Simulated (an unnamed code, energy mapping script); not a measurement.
**EuS in the rock-salt structure: exchange couplings from total energies**

How strongly do the moments of EuS in the rock-salt structure couple under PBE+U (6.6 eV)? The plan is to run several orders and fit a Heisenberg model.

Main program and level: unnamed code; PBE with U = 6.6 eV on Eu f; plane waves, collinear spin, no spin–orbit coupling.

### 1. The starting structure

It takes space group Fm-3m (No. 225, cubic). Conventional cell: a = 5.993 Å, b = 5.993 Å, c = 5.993 Å, α = 90.00°, β = 90.00°, γ = 90.00°. Nearest to Eu lie 6 S at 3.00 Å. Nearest to S lie 6 Eu at 3.00 Å. rocksalt prototype, lattice guessed from radii. Farther neighbours and most contacts between anions are not listed.

This cell was built for the study (rocksalt prototype, lattice guessed from radii), not taken from an experiment; the compound need not form in this structure.

The cell was relaxed beforehand in the unnamed code under PBE with U = 6.9 eV on Eu f, from parallel moments.

The U corrects the self-interaction that lets semilocal functionals spread d and f electrons too far. Its value here is typed, not computed.

### 2. Probe run

One run in the crystal's own cell, under PBEsol with U = 6.6 eV on Eu f, shows which elements keep a moment. Transition or f elements with 0.3 μB or more enter the spin model; moments induced on other atoms do not.

Input file input.yaml:

```yaml
crystal:
  lattice:
    - [0.0, 2.996550254, 2.996550254]
    - [2.996550254, 0.0, 2.996550254]
    - [2.996550254, 2.996550254, 0.0]
  atoms:
    - { symbol: Eu, position: [0.0, 0.0, 0.0], spin: 7.0 }
    - { symbol: S, position: [0.5, 0.5, 0.5] }
magnetization:
  spin_polarized: true
kpoints:
  mp_grid: { grid: [7, 7, 7] }
hamiltonian:
  xc: pbesol
  hubbard: { sites: [{ species: Eu, l: f, u_eff: 6.6 }] }
scf:
  occupations: { method: fermi_dirac, width: 0.05 }
output:
  eigenvalues: true
```

On the command line:

```
$ dft run input.yaml --threads 1 --pin off --max-ram 3072MiB --backend cpu --events-out ev --progress --plain --runs-dir out
```

Numbers of over 12 decimals in the logs are rounded to 6 here.

What it wrote:

```text
Eu: projections on atomic orbitals take those of the free atom [Kr 4d10] 4f7 5s2 5p6 5d0 6s2, of charge +0.00 (hamiltonian.pseudopotentials.projection_atoms); the dataset's partial waves leave at most 1.0e-3 of an orbital's norm unspanned inside its sphere
S: projections on atomic orbitals take those of the free atom [Ne] 3s2 3p4, of charge +0.00 (hamiltonian.pseudopotentials.projection_atoms); the dataset's partial waves leave at most 1.6e-7 of an orbital's norm unspanned inside its sphere
Engine: dft, aarch64-unknown-linux-gnu
Pseudopotentials: kind: paw
Pseudopotential: Eu, paw, valence charge 17, recommended cutoff 420 eV (normal), Eu.paw
Pseudopotential: S, paw, valence charge 6, recommended cutoff 420 eV (normal), S.paw
Functional definition: PBEsol
  exchange = pbesol_x
  correlation = pbesol_c
Crystal: 2 atoms, lattice volume = 53.814 Å³
Basis set: ecut = 420 eV, 1067 PW (Γ)
Bands: 22, of which v1, the nominal top of the filled ones, is band 12 counted from 1 (11 counted from 0)
Symmetry: 48 space group operations
Space group: Fm-3m (ITA 225), of the structure as read, at distance tolerance 3.8e-5 Å
Magnetic group: BNS 225.116 (UNI 1618), of the structure as read, at distance tolerance 3.8e-5 Å
k-points: 20 of 343
Non-local potential: Eu, projectors of the file, l = 0: 3, l = 1: 2, l = 2: 2, l = 3: 3
Non-local potential: S, projectors of the file, l = 0: 2, l = 1: 2, l = 2: 2
PAW form: soft (Blöchl's): semilocal exchange-correlation on the pseudo side does not see the compensation charge
PAW frozen core: Eu, regenerated for the run's functional, and the local potential with it (the file was generated under x = pbe(κ = 0.804, μ = 0.219515), c = pbe(β = 0.066725))
PAW frozen core: S, regenerated for the run's functional, and the local potential with it (the file was generated under x = pbe(κ = 0.804, μ = 0.219515), c = pbe(β = 0.066725))
PAW one-centre angular grid: Eu, 590 points (default); XC on 64 Gauss nodes
PAW one-centre angular grid: S, 110 points (default); XC on 64 Gauss nodes
Initial density: superposition of atomic densities (chi_scale 0.1, normalization cell)
Initial wavefunctions: pseudopotential atomic-orbital guess
Functional: x = pbesol(κ = 0.804, μ = 0.123457), c = pbesol(β = 0.046)
SCF iter   1: F=—  HF=-9551.871695 eV  |F-HF|=—  |Δ(HF+E_count)|=         —  Δρ=5.60e-2 (↑5.60e-2 ↓3.29e-2)  dr2=2.01e0  dr2_m=5.31e-1  M=7.000 μB ∫|m|=7.079 μB  β_m=0.30  ethr=3.10e-3  ⟨swp⟩=6.0  Hψ=4485  notcnv=0  defer=2
preconditioner: auto → none  [insulator: Δε(μ)=0.406 eV  Ē_g=14.735 eV  σ=0.050 eV  W_gap=0.95  n_scr=14 (ndim 8)  ℏωp=23.2 eV  f_vac=0.000  D(μ)=0.02/eV (n_scr^D=0)  ε∞_Penn≈3.5]
[...]
iter 1 solved again at ethr=1.25e-9 eV; its pass at ethr=4.35e-6 eV (dr2=2.88e-7 eV) is discarded
SCF iter   1: F=—  HF=-9553.400754 eV  |F-HF|=—  |Δ(HF+E_count)|=         —  Δρ=4.94e-5 (↑4.94e-5 ↓4.47e-5)  dr2=9.89e-7  dr2_m=9.25e-7  M=7.000 μB ∫|m|=7.142 μB  ethr=1.25e-9  ⟨swp⟩=3.1  Hψ=8011  notcnv=0
iteration 1: the SCF starts in the orbital order of the open f shells that the search before it chose, by its bands or by converging an SCF in each of two, with that order's moments; no other order was found more than 0.2 meV higher (one found slightly lower counts as degenerate)
preconditioner: auto → none  [insulator: Δε(μ)=0.879 eV  Ē_g=14.340 eV  σ=0.050 eV  W_gap=1.00  n_scr=14 (ndim 8)  ℏωp=23.2 eV  f_vac=0.000  D(μ)=0.00/eV (n_scr^D=0)  ε∞_Penn≈3.6]
SCF iter   2: F=—  HF=-9553.400757 eV  |F-HF|=—  |Δ(HF+E_count)|=   3.01e-6  Δρ=7.63e-5 (↑7.63e-5 ↓1.89e-5)  dr2=3.82e-6  dr2_m=5.86e-7  M=7.000 μB ∫|m|=7.141 μB  β_m=0.30  ethr=1.25e-9  ⟨swp⟩=2.7  Hψ=1566  notcnv=0
SCF iter   3: F=-9553.400756 eV  HF=-9553.400756 eV  |F-HF|=4.22e-8  |Δ(HF+E_count)|=   1.45e-6  Δρ=1.21e-5 (↑1.21e-5 ↓6.51e-6)  dr2=3.43e-8  dr2_m=3.93e-8  M=7.000 μB ∫|m|=7.141 μB  ethr=4.35e-10  ⟨swp⟩=2.9  Hψ=3556  notcnv=0
SCF 1 converged in 3 iterations: F = -9553.400756 eV  dr2 = 3.43e-8
[...]
SCF converged after 10 iterations (7 of them in the search for the orbital order of the open f shells)
Magnetization: 7.0000 μB (15.0000 up, 8.0000 down)
Absolute magnetization: 7.1413 μB (∫|ρ↑−ρ↓|, with the PAW one-centre terms)
Spin contamination: 0.0092 ħ² per cell (⟨S²⟩ above its minimum at these occupations)
Per-site moments (μB) at R_I (Å): [(6.869280, 1.236077), (-0.067085, 1.236077)]
Free energy (F): -9553.400756 eV
Harris-Foulkes:  -9553.400756 eV  (|F-HF|=4.22e-8)
Internal energy: -9553.400754 eV  (E = F + TS)
E sigma→0 (E₀):  -9553.400755 eV
Entropy (-TS):   -0.000002 eV (-0.001 meV/atom)
Fermi energy:    8.888388 eV
--- Per-component energies (eV) ---
  E_band       = -28.240336
  E_kinetic    = 457.089543
  E_local      = -2186.819508  (includes V_loc(G=0)·N_el)
  E_nonlocal   = 511.860483
  E_hartree    = 868.295507
  E_xc         = -271.618118
  E_vxc        = -289.206978  (∫ρ·V_xc dr)
  E_hubbard    = 0.128001  (on-site DFT+U / exact-exchange correction)
  E_vhub       = -22.797361  (the Hubbard potential's part of the band-sum identity)
  E_paw        = -6875.807633  (= ΣΔE_a)
  E_vpaw       = -234.950116  (= ΣTr[D̂ρ^β])
  E_aug_tail   = 0.000001  (compensation charges beyond the density's cutoff)
  E_ewald      = -2057.177810
  E_core_change = 0.648780  (= ΣΔE_core)
  E_smearing   = -0.000002  (= −TS)
  E_closure    = 0.000000  (closes the sum)
  Σ components = -9553.400756   (vs F -9553.400756, Δ=0.00e0)
--- Band table (eV; the first three rows and the last of 40) ---
  k-point 0 ↑: bands = [... 8 lower, 7.1004, 7.3016, 7.3016, 7.3016, 8.4711, 8.4711, 8.4711, 10.7165, ... 6 higher]
  k-point 1 ↑: bands = [... 8 lower, 7.1173, 7.2721, 7.2721, 7.3026, 7.9274, 8.1085, 8.1085, 11.1621, ... 6 higher]
  k-point 2 ↑: bands = [... 8 lower, 7.1466, 7.2114, 7.2114, 7.3047, 7.4613, 7.5717, 7.5717, 11.6109, ... 6 higher]
  k-point 19 ↓: bands = [... 8 lower, 11.9174, 12.9885, 14.5101, 15.0378, 15.7417, 17.2763, 17.9865, 18.1898, ... 6 higher]
Occupation matrices written to <dir>
```

Elapsed: 9 s, on 1 thread of Arm Neoverse V2, shared host; peak memory 0.35 GiB.

Spin moment in the sphere by atom:

| atom | spin moment in the sphere (μB) |
| --- | --- |
| Eu1 | 6.87 |
| S2 | -0.07 |

The run ends ferromagnetic; Eu carries the moments.

### 3. Run 1 (parallel; cell A, 4 atoms)

Each cell gets its own parallel run on the same mesh, so that most of the mesh error cancels in the differences.

Input file input.yaml:

```yaml
crystal:
  lattice:
    - [0.0, -2.996550254, -2.996550254]
    - [0.0, 2.996550254, -2.996550254]
    - [5.9931005081, 0.0, 0.0]
  atoms:
    - { symbol: Eu, position: [0.5, 0.5, 0.5], spin: 7.0 }
    - { symbol: Eu, position: [0.0, 0.0, 0.0], spin: 7.0 }
    - { symbol: S, position: [0.5, 0.5, 0.0] }
    - { symbol: S, position: [0.0, 0.0, 0.5] }
magnetization:
  spin_polarized: true
kpoints:
  mp_grid: { grid: [6, 6, 5] }
hamiltonian:
  xc: pbe
  hubbard: { sites: [{ species: Eu, l: f, u_eff: 6.6 }] }
scf:
  occupations: { method: fermi_dirac, width: 0.03 }
output:
  eigenvalues: true
  write_density: true
  write_potential: true
  elf: true
  volumetric_format: npy
```

What it wrote:

```text
[...]
Crystal: 4 atoms, lattice volume = 107.628 Å³
Basis set: ecut = 420 eV, 2101 PW (Γ)
Bands: 39, of which v1, the nominal top of the filled ones, is band 23 counted from 1 (22 counted from 0)
Symmetry: 32 space group operations
[...]
k-points: 30 of 180
[...]
SCF iter   1: F=—  HF=-19341.734947 eV  |F-HF|=—  |Δ(HF+E_count)|=         —  Δρ=5.77e-2 (↑5.77e-2 ↓3.38e-2)  dr2=4.48e0  dr2_m=1.11e0  M=14.000 μB ∫|m|=14.147 μB  β_m=0.30  ethr=3.10e-3  ⟨swp⟩=6.0  Hψ=9209  notcnv=0  defer=120
[...]
spin=Collinear: Resta preconditioning applied to the charge; magnetization (m = ρ↑ − ρ↓) channel mixes plain (no charge-response kernel on spin).
SCF iter   2: F=—  HF=-19342.530535 eV  |F-HF|=—  |Δ(HF+E_count)|=   7.96e-1  Δρ=3.40e-2 (↑3.40e-2 ↓2.23e-2)  dr2=1.59e0  dr2_m=4.58e-1  M=14.000 μB ∫|m|=14.177 μB  β_m=0.47  ethr=3.10e-3  ⟨swp⟩=3.6  Hψ=5955  notcnv=0
[...]
SCF iter   4: F=-19345.196900 eV  HF=-19345.196900 eV  |F-HF|=1.22e-7  |Δ(HF+E_count)|=   1.09e-7  Δρ=4.36e-6 (↑4.36e-6 ↓3.67e-6)  dr2=4.89e-8  dr2_m=3.77e-9  M=14.000 μB ∫|m|=14.272 μB  ethr=2.17e-10  ⟨swp⟩=3.5  Hψ=5579  notcnv=0
SCF 1 converged in 4 iterations: F = -19345.196900 eV  dr2 = 4.89e-8
[...]
SCF converged after 11 iterations (7 of them in the search for the orbital order of the open f shells)
Magnetization: 14.0000 μB (30.0000 up, 16.0000 down)
Absolute magnetization: 14.2719 μB (∫|ρ↑−ρ↓|, with the PAW one-centre terms)
[...]
Per-site moments (μB) at R_I (Å): [(6.873344, 1.236077), (6.873344, 1.236077), (-0.064612, 1.236077), (-0.064612, 1.236077)]
Free energy (F): -19345.196900 eV
[...]
Internal energy: -19345.196900 eV  (E = F + TS)
E sigma→0 (E₀):  -19345.196900 eV
Fermi energy:    9.039960 eV
[...]
--- Band table (eV; the first three rows and the last of 60) ---
  k-point 0 ↑: bands = [... 19 lower, 7.3616, 7.3616, 7.3877, 7.4189, 7.4189, 7.4190, 8.1244, 8.1244, ... 12 higher]
  k-point 1 ↑: bands = [... 19 lower, 7.3551, 7.3612, 7.3661, 7.4050, 7.4050, 7.4078, 8.0747, 8.1169, ... 12 higher]
  k-point 2 ↑: bands = [... 19 lower, 7.3510, 7.3510, 7.3724, 7.3724, 7.3793, 7.4329, 7.6180, 8.1317, ... 12 higher]
  k-point 29 ↓: bands = [... 19 lower, 13.4025, 14.4543, 14.4543, 15.1673, 15.1673, 16.2556, 16.2556, 17.1593, ... 12 higher]
Occupation matrices written to <dir>
```

It took 46 s on 1 thread; peak memory 0.52 GiB.

Spin moment in the sphere by atom:

| atom | spin moment in the sphere (μB) |
| --- | --- |
| Eu1 | 6.87 |
| Eu2 | 6.87 |
| S3 | -0.06 |
| S4 | -0.06 |

The run ends ferromagnetic.

Spin density in the ac plane of the conventional cell at fractional y = 0.000, with atoms of Eu and S within 0.2 Å of it.

Ten even steps from '0' (0 e/Å³) to '9' (14 e/Å³), each cell a mean:
```
72000000000000005
10000000000000000
00000000000000000
00000000000000000
00000000000000000
00000000000000000
00000001320000000
00000003961000000
00000002740000000
00000000100000000
00000000000000000
00000000000000000
00000000000000000
00000000000000000
31000000000000002
93000000000000017
```
Columns run along a (6.0 Å), rows up along c (6.0 Å), edges of the conventional cell, whose origin can differ from the input's. Atoms in or near the plane, at fractional coordinates: Eu at (0.50, 0.50), Eu at (0.00, 0.00), S at (0.00, 0.50), S at (0.50, 0.00).

ELF in the ac plane of the conventional cell at fractional y = 0.000, with atoms of Eu and S within 0.2 Å of it. It is the smooth field of the valence electrons, not physical close to the nuclei.

Ten even steps from '0' (0.05) to '9' (0.84), each cell a mean:
```
38832797249941685
88511799999840378
54101589998620035
11000123333200001
66520001221001466
99961036775103899
69972278788414997
06972386138615982
27972388368515994
99971158887304999
99741014553002689
33210001110000233
21000256665410012
76301699999830157
78722799679941488
17832896028941683
```
Columns run along a (6.0 Å), rows up along c (6.0 Å), edges of the conventional cell, whose origin can differ from the input's. Atoms in or near the plane, at fractional coordinates: Eu at (0.50, 0.50), Eu at (0.00, 0.00), S at (0.00, 0.50), S at (0.50, 0.00).

### 4. Order 2: compensated +−, cell A of 4 atoms

This order reverses 8 of the 12 neighbours at 4.24 Å, 0 of the 6 neighbours at 5.99 Å and 16 of the 24 neighbours at 7.34 Å, counted for an average magnetic atom.

input.yaml, as its differences from that of step 3:

```diff
@@ -7,3 +7,3 @@
     - { symbol: Eu, position: [0.5, 0.5, 0.5], spin: 7.0 }
-    - { symbol: Eu, position: [0.0, 0.0, 0.0], spin: 7.0 }
+    - { symbol: Eu, position: [0.0, 0.0, 0.0], spin: -7.0 }
     - { symbol: S, position: [0.5, 0.5, 0.0] }
```

What it wrote:

```text
[...]
Crystal: 4 atoms, lattice volume = 107.628 Å³
Basis set: ecut = 420 eV, 2101 PW (Γ)
Bands: 39, of which v1, the nominal top of the filled ones, is band 23 counted from 1 (22 counted from 0)
Symmetry: 16 space group operations
[...]
k-points: 30 of 180
[...]
Starting magnetic order: antiferromagnet; a translation exchanges its spin sublattices: spin-degenerate at every k-point
[...]
SCF iter   1: F=—  HF=-19341.703809 eV  |F-HF|=—  |Δ(HF+E_count)|=         —  Δρ=4.75e-2 (↑4.75e-2 ↓4.72e-2)  dr2=4.48e0  dr2_m=1.11e0  M=0.000 μB ∫|m|=13.858 μB  β_m=0.30  ethr=3.10e-3  ⟨swp⟩=6.0  Hψ=9349  notcnv=0  defer=30
[...]
SCF iter   6: F=-19345.185676 eV  HF=-19345.185676 eV  |F-HF|=1.25e-8  |Δ(HF+E_count)|=   5.92e-8  Δρ=2.52e-6 (↑2.52e-6 ↓1.19e-6)  dr2=1.19e-8  dr2_m=1.22e-9  M=-0.000 μB ∫|m|=14.112 μB  ethr=1.39e-10  ⟨swp⟩=1.4  Hψ=6480  notcnv=0
SCF 1 converged in 6 iterations: F = -19345.185676 eV  dr2 = 1.19e-8
[...]
SCF converged after 13 iterations (7 of them in the search for the orbital order of the open f shells)
an eigenvalue changed by more than its tolerance at an iteration that met the thresholds in force, so the SCF went on 1 time: the last check found none over its tolerance
Magnetization: -0.0000 μB (23.0000 up, 23.0000 down)
Absolute magnetization: 14.1119 μB (∫|ρ↑−ρ↓|, with the PAW one-centre terms)
[...]
Per-site moments (μB) at R_I (Å): [(6.868517, 1.236077), (-6.868519, 1.236077), (0.022812, 1.236077), (-0.022807, 1.236077)]
Free energy (F): -19345.185676 eV
[...]
Internal energy: -19345.185676 eV  (E = F + TS)
E sigma→0 (E₀):  -19345.185676 eV
Fermi energy:    9.038713 eV
[...]
--- Band table (eV; the first three rows and the last of 60) ---
  k-point 0 ↑: bands = [... 19 lower, 7.7171, 8.2413, 8.3402, 8.3402, 9.7291, 11.2011, 11.6814, 11.6814, ... 12 higher]
  k-point 1 ↑: bands = [... 19 lower, 7.6380, 7.8329, 8.2756, 8.2756, 9.8546, 11.5048, 11.6129, 12.0915, ... 12 higher]
  k-point 2 ↑: bands = [... 19 lower, 7.4467, 7.5540, 8.1988, 8.1988, 10.1697, 10.9972, 12.1111, 12.7149, ... 12 higher]
  k-point 29 ↓: bands = [... 19 lower, 7.4388, 7.4590, 7.4590, 7.6362, 11.5224, 11.5224, 13.2281, 13.2281, ... 12 higher]
Occupation matrices written to <dir>
```

The job ended after 57 s (1 thread; peak memory 0.52 GiB).

Spin moment in the sphere by atom:

| atom | spin moment in the sphere (μB) |
| --- | --- |
| Eu1 | 6.87 |
| Eu2 | -6.87 |
| S3 | 0.02 |
| S4 | -0.02 |

The run ends antiferromagnetic, 5.61 meV a magnetic atom above the parallel order of its cell.

Spin density in the ac plane of the conventional cell at fractional y = 0.000, with atoms of Eu and S within 0.2 Å of it.

Values in e/Å³, 9 rows by 16 columns, each cell a mean:
```
 -6  -2   0   0   0   0   0   0   0   0   0   0   0   0  -1  -4
  0   0   0   0   0   0   0   0   0   0   0   0   0   0   0   0
  0   0   0   0   0   0   0   0   0   0   0   0   0   0   0   0
  0   0   0   0   0   0   0   2   3   1   0   0   0   0   0   0
  0   0   0   0   0   0   1   9  12   4   0   0   0   0   0   0
  0   0   0   0   0   0   0   1   1   0   0   0   0   0   0   0
  0   0   0   0   0   0   0   0   0   0   0   0   0   0   0   0
  0   0   0   0   0   0   0   0   0   0   0   0   0   0   0   0
-10  -3   0   0   0   0   0   0   0   0   0   0   0   0  -1  -7
```
Columns run along a (6.0 Å), rows up along c (6.0 Å), edges of the conventional cell, whose origin can differ from the input's. Atoms in or near the plane, at fractional coordinates: Eu at (0.50, 0.50), Eu at (0.00, 0.00), S at (0.00, 0.50), S at (0.50, 0.00).

ELF in the ac plane of the conventional cell at fractional y = 0.000, with atoms of Eu and S within 0.2 Å of it. It is the smooth field of the valence electrons, not physical close to the nuclei.

Ten even steps from '_' (0.05) to '@' (0.84), each cell a mean:
```
--%%%%--::##@@##::==@@@@==..**%%++
%%%%++....##@@@@@@@@@@%%==__--##%%
++==..__..++%%@@@@@@%%**::____--++
....______..::--------::________..
****++::______..::::..____..==****
@@@@@@**..__--**####++..__--%%@@@@
**@@@@##::::##%%##%%%%==..==@@@@##
__**@@##::--%%**..--%%**..++@@%%::
::##@@##::--%%%%--**%%++..++@@@@==
@@@@@@##....++%%%%%%##--__==@@@@@@
@@@@##==..__..==++++--____::**%%@@
----::..______......________::----
::..______::++******++==..____..::
##**--__..**@@@@@@@@@@%%--__..++##
##%%##::::##@@@@**##@@@@==..==%%%%
..##%%--::%%@@**__::%%@@==..**%%--
```
Columns run along a (6.0 Å), rows up along c (6.0 Å), edges of the conventional cell, whose origin can differ from the input's. Atoms in or near the plane, at fractional coordinates: Eu at (0.50, 0.50), Eu at (0.00, 0.00), S at (0.00, 0.50), S at (0.50, 0.00).

### 5. Run 3 (parallel; cell B, 4 atoms)

A new cell needs its own zero of energy.

This run holds the same structure in another cell (c 5.993 → 7.340 Å, α 90.0 → 73.2°, β 90.0 → 73.2°, γ 90.0 → 60.0°).

input.yaml, the sections that differ from step 4:

```yaml
crystal:
  lattice:
    - [0.0, -2.996550254, -2.996550254]
    - [-2.996550254, 0.0, -2.996550254]
    - [2.996550254, 2.996550254, -5.9931005081]
  atoms:
    - { symbol: Eu, position: [0.5, 0.5, 0.5], spin: 7.0 }
    - { symbol: Eu, position: [0.0, 0.0, 0.0], spin: 7.0 }
    - { symbol: S, position: [0.75, 0.75, 0.75] }
    - { symbol: S, position: [0.25, 0.25, 0.25] }
kpoints:
  mp_grid: { grid: [7, 7, 7] }
output:
  eigenvalues: true
# magnetization, hamiltonian, scf: as in step 4
```

What it wrote:

```text
[...]
Crystal: 4 atoms, lattice volume = 107.628 Å³
Basis set: ecut = 420 eV, 2123 PW (Γ)
Bands: 39, of which v1, the nominal top of the filled ones, is band 23 counted from 1 (22 counted from 0)
Symmetry: 24 space group operations
[...]
k-points: 44 of 343
[...]
k-point 0 ↑: bands = [... 19 lower, 7.2741, 7.3825, 7.3825, 7.4186, 7.4187, 7.4187, 7.4238, 7.4306, ... 12 higher]
  k-point 1 ↑: bands = [... 19 lower, 7.2828, 7.4111, 7.4111, 7.4136, 7.4136, 7.4189, 7.4235, 7.4406, ... 12 higher]
  k-point 2 ↑: bands = [... 19 lower, 7.3037, 7.3902, 7.3902, 7.4196, 7.4228, 7.4830, 7.5141, 7.5141, ... 12 higher]
  k-point 43 ↓: bands = [... 19 lower, 14.2087, 15.2132, 15.2173, 15.3197, 15.5311, 15.6636, 15.9206, 15.9242, ... 12 higher]
Occupation matrices written to <dir>
[key lines of the parts left out:]
SCF converged after 11 iterations (7 of them in the search for the orbital order of the open f shells)
Magnetization: 14.0000 μB (30.0000 up, 16.0000 down)
Free energy (F): -19345.197301 eV
Fermi energy:    9.066359 eV
```

It took 67 s on 1 thread; peak memory 0.61 GiB.

The run ends ferromagnetic. For each magnetic atom its energy differs from the parallel run of the first cell by -0.20 meV, an error that one common reference would have brought in.

(Continued in part 2 of 2.)

[Logs and program files are shortened in this print: banners, set-up blocks, solver, clock and traceback lines can be left out without a mark of their own.]

[Logs are printed without paths, hosts, clocks, repeated set-up lines and the standing remarks that a program may print on its own settings, such as how far it seeks lower states.]

[Hosts, paths, dates, database ids (printed as entryN), source tags and the programs' standing remarks are cut or masked in the printed files.]

[Where a cell is said to come from a database of computed structures, the database is the Materials Project.]
